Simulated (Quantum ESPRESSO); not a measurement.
# Band extrema and thermoelectric coefficients of AlGaN2 ([0001] superlattice of 4 + 4 bilayers, cell built by hand), part 6 of 7

Aim: where do the bands of AlGaN2 ([0001] superlattice of 4 + 4 bilayers, cell built by hand) have their extrema, how heavy are electrons and holes, and what Seebeck coefficient follows?

Quantum ESPRESSO 7.5; DFT PBEsol, scalar-relativistic, plane waves, GBRV ultrasoft pseudopotentials.

So far, gap on the ground-state mesh (eV): step 2 (a first look on a coarse mesh) 2.55; step 3 (relaxation) 2.42. The relaxed cell has a = 3.148, c = 20.360 Å (conventional setting).

The structure was built from a prototype and need not be the compound's stable phase.

## Step 7: Curvature at the band edges

The curvature is taken from levels at small steps around each extremum, in 13 directions and at two step lengths.

Contents of bands.in:

```
 &control
  verbosity = 'high'
    calculation='bands',
    prefix='x',
    outdir='./tmp',
    pseudo_dir='./pseudo',
 /
 &system
  nbnd = 86
    ibrav=0,
    nat=16,
    ntyp=3,
    ecutwfc=45.0,
    ecutrho=270.0,
    occupations='fixed',
 /
 &electrons
  diago_full_acc = .true.
  diago_thr_init = 1.0d-9
    conv_thr=1.0d-12,
    mixing_beta=0.7,
    electron_maxstep=100,
 /
ATOMIC_SPECIES
 Ga     69.7230  Ga.upf
 Al     26.9815  Al.upf
 N      14.0070  N.upf
CELL_PARAMETERS angstrom
     3.147868209    0.000000000    0.000000000
    -1.573934105    2.726133837    0.000000000
     0.000000000    0.000000000   20.359748274
ATOMIC_POSITIONS crystal
 Ga     0.333333333   0.666666667  -0.004802338
 Ga     0.666666667   0.333333333   0.123112572
 Ga     0.333333333   0.666666667   0.251073567
 Ga     0.666666667   0.333333333   0.379196205
 Al     0.333333333   0.666666667   0.503962413
 Al     0.666666667   0.333333333   0.625947669
 Al     0.333333333   0.666666667   0.747864312
 Al     0.666666667   0.333333333   0.869689406
 N      0.333333333   0.666666667   0.091362082
 N      0.666666667   0.333333333   0.219318927
 N      0.333333333   0.666666667   0.347278620
 N      0.666666667   0.333333333   0.475666657
 N      0.333333333   0.666666667   0.597203808
 N      0.666666667   0.333333333   0.719128498
 N      0.333333333   0.666666667   0.841050279
 N      0.666666667   0.333333333   0.962947323
K_POINTS crystal
 106
   0.000000000  0.000000000  0.000000000 1
   0.004007990 -0.002003995  0.000000000 1
   0.000000000  0.003471021  0.000000000 1
   0.000000000  0.000000000  0.025922837 1
   0.002834077  0.001037344  0.000000000 1
   0.002834077 -0.003871421  0.000000000 1
   0.002834077 -0.001417039  0.018330214 1
   0.002834077 -0.001417039 -0.018330214 1
      [... 98 more points cut here ...]
```

The run is started by

```console
$ OMP_NUM_THREADS=1 mpirun -n 4 pw.x -nk 4 -in bands.in > bands.out
```

Output:

```text
[banner, memory and clock lines left out]
Program PWSCF v.7.5

     Atomic positions and unit cell read from directory:
     ./tmp/x.save/

     Message from routine setup:
     using ibrav=0 with symmetry is DISCOURAGED, use correct ibrav instead

     G-vector sticks info

     bravais-lattice index     =            0
     lattice parameter (alat)  =       5.9486  a.u.
     unit-cell volume          =    1179.0514 (a.u.)^3
     number of atoms/cell      =           16
     number of atomic types    =            3
     number of electrons       =       128.00
     number of Kohn-Sham states=           86
     kinetic-energy cutoff     =      45.0000  Ry
     charge density cutoff     =     270.0000  Ry
     Exchange-correlation= SLA  PW   PSX  PSC
                           (   1   4  10   8   0   0   0)

     celldm(1)=   5.948609  celldm(2)=   0.000000  celldm(3)=   0.000000
     celldm(4)=   0.000000  celldm(5)=   0.000000  celldm(6)=   0.000000

     crystal axes: (cart. coord. in units of alat)
               a(1) = (   1.000000   0.000000   0.000000 )
               a(2) = (  -0.500000   0.866025   0.000000 )
               a(3) = (   0.000000   0.000000   6.467789 )

     reciprocal axes: (cart. coord. in units 2 pi/alat)
               b(1) = (  1.000000  0.577350 -0.000000 )
               b(2) = (  0.000000  1.154701  0.000000 )
               b(3) = (  0.000000 -0.000000  0.154612 )

     PseudoPot. # 1 for Ga read from file:
     ./pseudo/Ga.upf
     Pseudo is Ultrasoft + core correction, Zval = 19.0
     Using radial grid of  871 points,  6 beta functions with:
                l(1) =   0
                l(2) =   0
                l(3) =   1
                l(4) =   1
                l(5) =   2
                l(6) =   2
     Q(r) pseudized with  8 coefficients,  rinner =    1.250   1.250   1.250
                                                       1.250   1.250

     PseudoPot. # 2 for Al read from file:
     ./pseudo/Al.upf
     Pseudo is Ultrasoft + core correction, Zval =  3.0
     Using radial grid of  893 points,  3 beta functions with:
                l(1) =   0
                l(2) =   1
                l(3) =   2
     Q(r) pseudized with  8 coefficients,  rinner =    0.900   0.900   0.900
                                                       0.900   0.900

     PseudoPot. # 3 for N  read from file:
     ./pseudo/N.upf
     Pseudo is Ultrasoft + core correction, Zval =  5.0
     Using radial grid of  729 points,  4 beta functions with:
                l(1) =   0
                l(2) =   0
                l(3) =   1
                l(4) =   1
     Q(r) pseudized with  8 coefficients,  rinner =    0.900   0.900   0.900

     atomic species   valence    mass     pseudopotential
     Ga               19.00    69.72300     Ga( 1.00)
     Al                3.00    26.98150     Al( 1.00)
     N                 5.00    14.00700     N ( 1.00)

      6 Sym. Ops. (no inversion) found

   Cartesian axes

     site n.     atom                  positions (alat units)
         1        Ga     tau(   1) = (  -0.0000000   0.5773503  -0.0310605  )
         2        Ga     tau(   2) = (   0.5000000   0.2886751   0.7962662  )
         3        Ga     tau(   3) = (  -0.0000000   0.5773503   1.6238909  )
         4        Ga     tau(   4) = (   0.5000000   0.2886751   2.4525612  )
         5        Al     tau(   5) = (  -0.0000000   0.5773503   3.2595227  )
         6        Al     tau(   6) = (   0.5000000   0.2886751   4.0484976  )
         7        Al     tau(   7) = (  -0.0000000   0.5773503   4.8370288  )
         8        Al     tau(   8) = (   0.5000000   0.2886751   5.6249678  )
         9        N      tau(   9) = (  -0.0000000   0.5773503   0.5909107  )
        10        N      tau(  10) = (   0.5000000   0.2886751   1.4185086  )
        11        N      tau(  11) = (  -0.0000000   0.5773503   2.2461249  )
        12        N      tau(  12) = (   0.5000000   0.2886751   3.0765117  )
        13        N      tau(  13) = (  -0.0000000   0.5773503   3.8625884  )
        14        N      tau(  14) = (   0.5000000   0.2886751   4.6511716  )
        15        N      tau(  15) = (  -0.0000000   0.5773503   5.4397360  )
        16        N      tau(  16) = (   0.5000000   0.2886751   6.2281404  )

   Crystallographic axes

     site n.     atom                  positions (cryst. coord.)
         1        Ga     tau(   1) = (  0.3333333  0.6666667 -0.0048023  )
         2        Ga     tau(   2) = (  0.6666667  0.3333333  0.1231126  )
         3        Ga     tau(   3) = (  0.3333333  0.6666667  0.2510736  )
         4        Ga     tau(   4) = (  0.6666667  0.3333333  0.3791962  )
         5        Al     tau(   5) = (  0.3333333  0.6666667  0.5039624  )
         6        Al     tau(   6) = (  0.6666667  0.3333333  0.6259477  )
         7        Al     tau(   7) = (  0.3333333  0.6666667  0.7478643  )
         8        Al     tau(   8) = (  0.6666667  0.3333333  0.8696894  )
         9        N      tau(   9) = (  0.3333333  0.6666667  0.0913621  )
        10        N      tau(  10) = (  0.6666667  0.3333333  0.2193189  )
        11        N      tau(  11) = (  0.3333333  0.6666667  0.3472786  )
        12        N      tau(  12) = (  0.6666667  0.3333333  0.4756667  )
        13        N      tau(  13) = (  0.3333333  0.6666667  0.5972038  )
        14        N      tau(  14) = (  0.6666667  0.3333333  0.7191285  )
        15        N      tau(  15) = (  0.3333333  0.6666667  0.8410503  )
        16        N      tau(  16) = (  0.6666667  0.3333333  0.9629473  )

     number of k points=   106
                       cart. coord. in units 2pi/alat
        k(    1) = (   0.0000000   0.0000000   0.0000000), wk =   0.0188679
        k(    2) = (   0.0040080   0.0000000   0.0000000), wk =   0.0188679
        k(    3) = (   0.0000000   0.0040080   0.0000000), wk =   0.0188679
        k(    4) = (   0.0000000   0.0000000   0.0040080), wk =   0.0188679
        k(    5) = (   0.0028341   0.0028341   0.0000000), wk =   0.0188679
        k(    6) = (   0.0028341  -0.0028341   0.0000000), wk =   0.0188679
        [...]

                       cryst. coord.
        k(    1) = (   0.0000000   0.0000000   0.0000000), wk =   0.0188679
        k(    2) = (   0.0040080  -0.0020040   0.0000000), wk =   0.0188679
        k(    3) = (   0.0000000   0.0034710   0.0000000), wk =   0.0188679
        k(    4) = (   0.0000000   0.0000000   0.0259228), wk =   0.0188679
        k(    5) = (   0.0028341   0.0010373   0.0000000), wk =   0.0188679
        k(    6) = (   0.0028341  -0.0038714   0.0000000), wk =   0.0188679
        [...]

     Dense  grid:    88401 G-vectors     FFT dimensions: (  32,  32, 216)

     Smooth grid:    48003 G-vectors     FFT dimensions: (  25,  25, 180)

     Dynamical RAM for                 wfc:       7.89 MB

     Dynamical RAM for     wfc (w. buffer):       7.89 MB

     Dynamical RAM for           str. fact:       4.05 MB

     Dynamical RAM for           local pot:       0.00 MB

     Dynamical RAM for          nlocal pot:      15.77 MB

     Dynamical RAM for                qrad:       3.96 MB

     Dynamical RAM for          rho,v,vnew:       9.11 MB

     Dynamical RAM for           G-vectors:       5.42 MB

     Dynamical RAM for          h,s,v(r/c):       1.35 MB

     Dynamical RAM for          <psi|beta>:       0.23 MB

     Dynamical RAM for                 psi:      15.77 MB

     Dynamical RAM for                hpsi:      15.77 MB

     Dynamical RAM for                spsi:      15.77 MB

     Dynamical RAM for      wfcinit/wfcrot:      15.94 MB

     Dynamical RAM for           addusdens:      66.43 MB

     The potential is recalculated from file :
     ./tmp/x.save/charge-density

     Starting wfcs are   96 randomized atomic wfcs

     Band Structure Calculation
     Davidson diagonalization with overlap

     Computing kpt #:     1  of    27 on this pool

     Computing kpt #:     2  of    27 on this pool

     Computing kpt #:     3  of    27 on this pool

     Computing kpt #:     4  of    27 on this pool

     Computing kpt #:     5  of    27 on this pool

     Computing kpt #:     6  of    27 on this pool

     Computing kpt #:     7  of    27 on this pool

     Computing kpt #:     8  of    27 on this pool

     Computing kpt #:     9  of    27 on this pool

     Computing kpt #:    10  of    27 on this pool

     Computing kpt #:    11  of    27 on this pool

     Computing kpt #:    12  of    27 on this pool

     Computing kpt #:    13  of    27 on this pool

     Computing kpt #:    14  of    27 on this pool

     Computing kpt #:    15  of    27 on this pool

     Computing kpt #:    16  of    27 on this pool

[...]
Computing kpt #:    20  of    27 on this pool

     Computing kpt #:    21  of    27 on this pool

     Computing kpt #:    22  of    27 on this pool

     Computing kpt #:    23  of    27 on this pool

     Computing kpt #:    24  of    27 on this pool

     Computing kpt #:    25  of    27 on this pool

     Computing kpt #:    26  of    27 on this pool

     Computing kpt #:    27  of    27 on this pool

     ethr =  1.00E-09,  avg # of iterations = 72.0

     End of band structure calculation

          k = 0.0000 0.0000 0.0000 (  6059 PWs)   bands (ev):

   -83.3794 -83.3735 -83.3735 -83.2536 -83.2469 -83.2469 -83.1297 -83.1233
   -83.1233 -83.0177 -83.0145 -83.0145  -6.8070  -6.4928  -6.3404  -6.0609
    -5.9339  -5.6938  -5.1611  -4.5168  -4.2648  -4.2648  -4.1382  -4.1382
    -4.0924  -4.0148  -4.0148  -3.9733  -3.9733  -3.8892  -3.8892  -3.8337
    -3.8337  -3.8058  -3.7097  -3.7097  -3.5941  -3.5941  -3.3692  -2.7896
     2.2312   3.2831   3.4381   5.3521   5.4039   7.5998   7.6155   7.7137
     7.7137   7.9501   7.9501   8.1627   8.1627   8.4066   8.4066   8.4451
     8.4451   8.7382   8.7382   9.0176   9.0247   9.0247   9.3076   9.3076
    11.7265  12.8693  13.1907  13.7874  13.9644  14.4053  14.8465  15.0198
    17.8623  17.9806  18.2395  18.5709  18.9636  19.2621  19.3308  19.3308
    19.3932  19.3932  19.4432  19.4432  19.6236  19.7842

          k = 0.0040 0.0000 0.0000 (  6051 PWs)   bands (ev):

   -83.3793 -83.3735 -83.3735 -83.2536 -83.2469 -83.2469 -83.1296 -83.1233
   -83.1233 -83.0177 -83.0144 -83.0144  -6.8069  -6.4926  -6.3403  -6.0608
    -5.9338  -5.6938  -5.1610  -4.5167  -4.2648  -4.2648  -4.1382  -4.1382
    -4.0924  -4.0148  -4.0148  -3.9733  -3.9733  -3.8892  -3.8892  -3.8338
    -3.8337  -3.8057  -3.7097  -3.7097  -3.5942  -3.5941  -3.3691  -2.7895
     2.2314   3.2833   3.4382   5.3521   5.4039   7.5995   7.6151   7.7130
[...]
19.3921  19.3936  19.4402  19.4435  19.6252  19.7846

          k = 0.0000 0.0040 0.0000 (  6051 PWs)   bands (ev):

[...]
19.3921  19.3936  19.4402  19.4435  19.6252  19.7846

          k = 0.0000 0.0000 0.0040 (  6041 PWs)   bands (ev):

[...]
19.3931  19.3931  19.4434  19.4434  19.6274  19.7789

     [... levels at further points cut ...]
          k = 0.0087-0.0087-0.0087 (  6033 PWs)   bands (ev):

[...]
-5.9308  -5.6932  -5.1602  -4.5159  -4.2646  -4.2646  -4.1382  -4.1380
    -4.0920  -4.0147  -4.0146  -3.9734  -3.9733  -3.8892  -3.8890  -3.8344
    -3.8337  -3.8055  -3.7097  -3.7096  -3.5944  -3.5941  -3.3675  -2.7890
     2.2348   3.2479   3.4802   5.2518   5.5046   7.4895   7.7052   7.7118
     7.7182   7.9444   7.9485   8.1586   8.1616   8.4006   8.4047   8.4383
     8.4440   8.7301   8.7363   9.0070   9.0226   9.0232   9.2990   9.3064
    11.7392  12.8607  13.2119  13.7941  13.9690  14.4101  14.8523  15.0258
    17.8574  17.9770  18.2378  18.5629  18.9550  19.2284  19.3306  19.3342
    19.3827  19.3964  19.4236  19.4481  19.6501  19.7686

     XML data file, pseudopotentials, collected wavefunctions
```

Run time: 6.1 min. Hardware: 4 MPI ranks of Arm Neoverse V1, shared host; peak memory 0.14 GiB; 24 min of CPU time.

This step gave:

- gap: 2.419 eV
- least direct gap at the extrema: 2.419 eV

Principal masses from central differences at 0.008 and 0.03 1/Å; none where several bands meet, where no mass tensor could be fitted or where the gap at the point is too small for a parabola; 0.04 and 0.08 1/Å away from Γ, extrapolated to zero step, since the plane-wave count jumps with k. Band extrema:

```csv
band,point,k1,k2,k3,valleys in the zone,degeneracy,E - E_VBM (eV),direct gap there (eV),m1 (m_e),m2 (m_e),m3 (m_e),DOS mass of one valley (m_e),conductivity mass (m_e),non-parabolicity (1/eV)
conduction,Γ,0,0,0,1,1,2.419,2.419,0.242,0.242,0.346,0.273,0.269,-
valence,Γ,0,0,0,1,2,0,2.419,-,-,-,-,-,-
```

Cartesian directions of the cell. Directional masses, by row:

```csv
band,point,branch from the edge,offset from the edge (eV),m along 100 (m_e),m along 010 (m_e),m along 001 (m_e),m along 110 (m_e),m along 101 (m_e),m along 011 (m_e),m along 111 (m_e)
conduction,Γ,1,0,0.242,0.242,0.346,0.242,0.285,0.285,0.269
valence,Γ,1,0,1.81,1.82,-,1.81,3.61,3.62,2.71
valence,Γ,2,0,0.262,0.262,-,0.262,0.524,0.524,0.393
```

The band alignment (eV, zero at the valence-band maximum):

```csv
,energy (eV)
conduction Γ,2.42
valence Γ,0.00
valence Γ,0.00
```

The refined gap is 2.419 eV, within a few meV of the value on the ground-state mesh.

(Continued in part 7 of 7.)

[Launcher and loader lines and one remark on files are left out of these logs.]

[Logs are printed without paths, hosts, clocks, repeated set-up lines and the standing remarks that a program may print on its own settings, such as how far it seeks lower states.]

[Hosts, paths, dates, database ids (printed as entryN), source tags and the programs' standing remarks are cut or masked in the printed files.]
